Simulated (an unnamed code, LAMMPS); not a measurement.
# Rapidly quenched Fe37Si35Mg27 (at. %) (62 atoms): cheaper and dearer calculations compared, part 4 of 4

One fixed geometry of rapidly quenched Fe37Si35Mg27 (at. %) (62 atoms) is solved on a ladder of settings. A setting counts as converged where the r.m.s. difference of forces stays under 1 % of the r.m.s. force.

unnamed code; Kohn-Sham DFT, PBE, PAW (set soft_2), plane waves.

The cell: 23 Fe, 22 Si and 17 Mg. The quench rate of 6 K/ps is many orders above laboratory rates. The network of bonds at the start is that of the classical potential that made the cell. The Brillouin zone is sampled at Γ only, in a cell whose shortest periodic width is 11 Å.

So far. Step 8 (A changed input): The fault in the input: mixing far too strong (scf.mixing.beta = 1.0, scf.mixing.ndim = 1 and scf.mixing.preconditioner = "none"). The fix is to take out the scf.mixing keys. Step 9 (Another setting: hamiltonian.xc = "r2scan"): Forces differ from the reference by 190 meV/Å r.m.s., 34 % of their size; the pressure by +1.2 GPa. The magnetic state differs (moment 56.8 against 43.2 μB, single sites by up to 0.9 μB), so this needn't be the setting's effect alone.

## 11. The reference in detail (continued)

Spin density in the ac plane at fractional y = 0.222, with atoms of Fe and Si and Mg within 0.2 Å of it.

Ten even steps from '0' (0.0 e/Å³) to '9' (2.3 e/Å³), each cell a mean:
```
001341000000000000000000000000
002893000000000000000000000000
001320000000000000000000001210
000000000000000000000000003640
000000000000000000000000002320
000000000000000000000000000000
000000000000000000000000000000
000000000000000000000000000000
000000000000000000000000000000
000000000000000000000000000000
000000000000000000000000000000
000000000000000000000000000000
000000000000000000000000000000
000000000000000000000000000000
000000000000000000000000000000
000000000000000000000000000000
000000000000000000000000000000
000000000000000000000000000000
000000000000000000000000000000
000000000000000000000000000000
000000000000000000000000000000
000000000000000000000000000000
000000000000000000000000000000
000000000000000000000000000000
```
Columns run along a (10.7 Å), rows up along c (10.7 Å). Atoms in or near the plane, at fractional coordinates: Fe at (0.13, 0.93), Si at (0.94, 0.04), Si at (0.69, 0.90), Si at (0.14, 0.16), Mg at (0.25, 0.51), Mg at (0.79, 0.38).

Valence density in the ac plane at fractional y = 0.222, with atoms of Fe and Si and Mg within 0.2 Å of it. It is the smooth field of the valence electrons, not physical close to the nuclei.

Values in e/Å³, 13 rows by 16 columns, each cell a mean:
```
 1  8 14  1  0  0  0  0  0  0  0  0  0  0  0  0
 0  3  4  0  0  0  0  0  0  0  0  0  0  1  5  2
 0  0  0  0  0  0  0  0  0  0  0  0  0  1  5  2
 0  0  0  0  0  0  0  0  0  0  0  0  0  0  0  0
 0  0  0  0  0  0  0  0  0  0  0  0  0  0  0  0
 0  0  0  1  3  0  0  0  3  3  0  0  0  0  0  0
 0  0  0  6 12  0  0  0  2  2  0  0  0  0  0  0
 0  0  0  0  0  0  0  0  0  0  0  0  9  4  0  0
 0  0  0  0  0  0  0  0  0  0  0  0  5  2  0  0
 0  0  0  0  0  0  0  0  0  0  0  0  0  0  0  0
 0  0  0  0  0  0  0  0  0  0  0  0  0  0  0  0
 0  0  0  0  0  0  0  0  0  0  0  1  1  0  0  0
 0  1  1  0  0  0  0  0  0  0  0  0  0  0  0  0
```
Columns run along a (10.7 Å), rows up along c (10.7 Å). Atoms in or near the plane, at fractional coordinates: Fe at (0.13, 0.93), Si at (0.94, 0.04), Si at (0.69, 0.90), Si at (0.14, 0.16), Mg at (0.25, 0.51), Mg at (0.79, 0.38).

The cell holds a total moment of 43.2 μB; no search proves this magnetic order the lowest. Within 0.4 eV of the Fermi level the largest share is Fe d (66 % of the projected weight).

## 12. Local order

These statistics describe the geometry on which the runs were made.

Density 3.14 g/cm³, 19.78 Å³ an atom.

Pair distribution functions g(r), in bins of 0.2 Å:

```csv
r (Å),total,Fe-Fe,Fe-Si,Fe-Mg,Si-Si,Si-Mg,Mg-Mg
2.10,0.16,0.00,0.61,0.00,0.00,0.00,0.00
2.30,2.43,1.32,8.38,0.00,0.36,0.00,0.00
2.50,2.36,8.28,3.74,0.00,1.57,0.20,0.00
2.70,1.50,3.55,1.76,0.00,0.55,2.12,0.90
2.90,1.32,0.86,0.83,1.39,0.73,2.33,2.02
3.10,0.98,0.58,0.60,0.49,1.24,1.26,3.18
3.30,0.80,0.32,0.36,0.80,0.77,0.95,2.82
3.50,0.94,1.94,0.23,0.61,1.29,0.83,2.20
3.70,0.81,1.60,0.29,0.82,1.61,0.57,0.47
3.90,0.88,1.21,0.50,0.41,1.48,1.53,0.22
4.10,1.07,2.41,0.98,0.51,1.20,0.70,1.21
4.30,0.98,1.31,1.61,0.54,0.75,0.70,0.37
4.50,1.05,1.28,1.47,0.74,0.89,0.91,0.67
4.70,1.22,1.01,1.74,1.14,0.55,1.00,1.67
4.90,0.97,0.91,1.08,0.93,1.42,0.70,0.70
5.10,0.96,0.42,1.15,0.97,0.93,0.64,2.09
5.30,0.95,0.66,0.72,1.11,0.80,1.16,1.55
```

Local excerpt of 13 atoms (numbers count through the whole input) about Fe9, which bears the longest force; x, y, z are measured from there.

```csv
atom,x,y,z,distance (Å),moment (μB),Fx,Fy,Fz (eV/Å)
Fe9,0.00,0.00,0.00,0.00,1.61,2.02,0.43,0.86
Si43,-0.07,-1.64,-1.56,2.27,-0.07,0.69,0.00,-0.84
Si27,-1.89,0.37,1.23,2.29,-0.05,0.00,0.08,0.18
Si45,-0.88,2.16,0.02,2.33,-0.06,-0.01,0.53,0.56
Fe11,-1.57,-1.74,0.19,2.36,2.14,-0.07,-0.61,0.51
Si42,2.19,1.09,-0.24,2.46,-0.07,-0.56,0.19,0.15
Fe19,-1.91,0.10,-1.61,2.50,2.33,-0.45,0.51,0.89
Fe16,0.13,1.51,-2.01,2.51,2.14,-0.02,-0.34,-0.33
Fe5,1.87,-0.21,-2.16,2.86,2.18,0.24,-0.77,-0.91
Mg56,1.61,0.94,2.93,3.48,-0.01,0.08,0.64,0.13
Mg50,1.98,-1.69,2.40,3.54,-0.02,0.10,-0.85,-0.40
Fe4,1.39,3.22,-0.60,3.55,1.68,-0.74,0.21,0.96
Fe21,-0.79,-0.58,-3.57,3.70,1.82,0.69,-0.04,-0.17
```

## 13. Results

| Property | Result |
| --- | --- |
| free energy per atom | -2414.9324 eV/atom |
| pressure | -2.855 GPa |
| r.m.s. force component | 0.5517 eV/Å |
| wall time of the 7 DFT runs | 13 min |

In words: No finished run tests a higher cutoff or a denser k-mesh on its own, so convergence there is open, and in a cell without a clear gap sampling can be the largest error. Of the numerical variants, cutoff 350 eV (1.4 %) lies over 1 %. Hamiltonian.xc = "r2scan" (34 %) can't be judged, since the magnetic state or the way of reaching it differed too. Among the changes of functional, dispersion, potentials or spin set against this reference that can be judged, functional PBEsol moves the forces most, by 126 meV/Å r.m.s. (23 %). Left aside here: hamiltonian.xc = "r2scan" (190 meV/Å).

19 levels are partly filled, by over 2 % (at Γ alone): no clear gap opens at this level. Levels of broken or missing bonds inside a gap of the host would look the same. The cell holds a total moment of 43.2 μB; no search proves this magnetic order the lowest.

Caveats: The force components of 0.55 eV/Å r.m.s. hold both thermal displacement and the mismatch between the potential that made the cell and DFT. The run was spin polarised, started with 23 parallel moments, ending at 43.2 μB in the cell; that starting order needn't be the real material's, and it bears on forces, charges and levels. The pressure of -2.9 GPa is that of one thermal frame, in which the classical model's bond lengths enter as well as the volume, without the kinetic term.

Measured cost of this study's runs, whether or not they are used above (Mg17Fe23Si22, 62 atoms), on shared hosts:

| program | run | level | k-mesh | cutoff | hardware | wall time |
| --- | --- | --- | --- | --- | --- | --- |
| unnamed code | SCF and DOS | PBE, spin-polarised | 1×1×1 | 420 eV | 8 threads of Arm Neoverse V2 | 48 s |
| unnamed code | SCF and DOS | revPBE, spin-polarised | 1×1×1 | 420 eV | 8 threads of Arm Neoverse V2 | 46 s |
| unnamed code | SCF and DOS | PBE, spin-polarised | 1×1×1 | 350 eV | 8 threads of Arm Neoverse V2 | 36 s |
| unnamed code | SCF and DOS | PBEsol, spin-polarised | 1×1×1 | 420 eV | 8 threads of Arm Neoverse V2 | 45 s |
| unnamed code | SCF and DOS | PBE, spin-polarised | 1×1×1 | 1224.5 eV | 8 threads of Arm Neoverse V2 | 3.1 min |
| unnamed code | SCF and DOS (altered settings) | r2SCAN, spin-polarised | 1×1×1 | 500 eV | 8 threads of Arm Neoverse V2 | 2.2 min |

[Logs are printed without paths, hosts, clocks, repeated set-up lines and the standing remarks that a program may print on its own settings, such as how far it seeks lower states.]

[Hosts, paths, dates, database ids (printed as entryN), source tags and the programs' standing remarks are cut or masked in the printed files.]
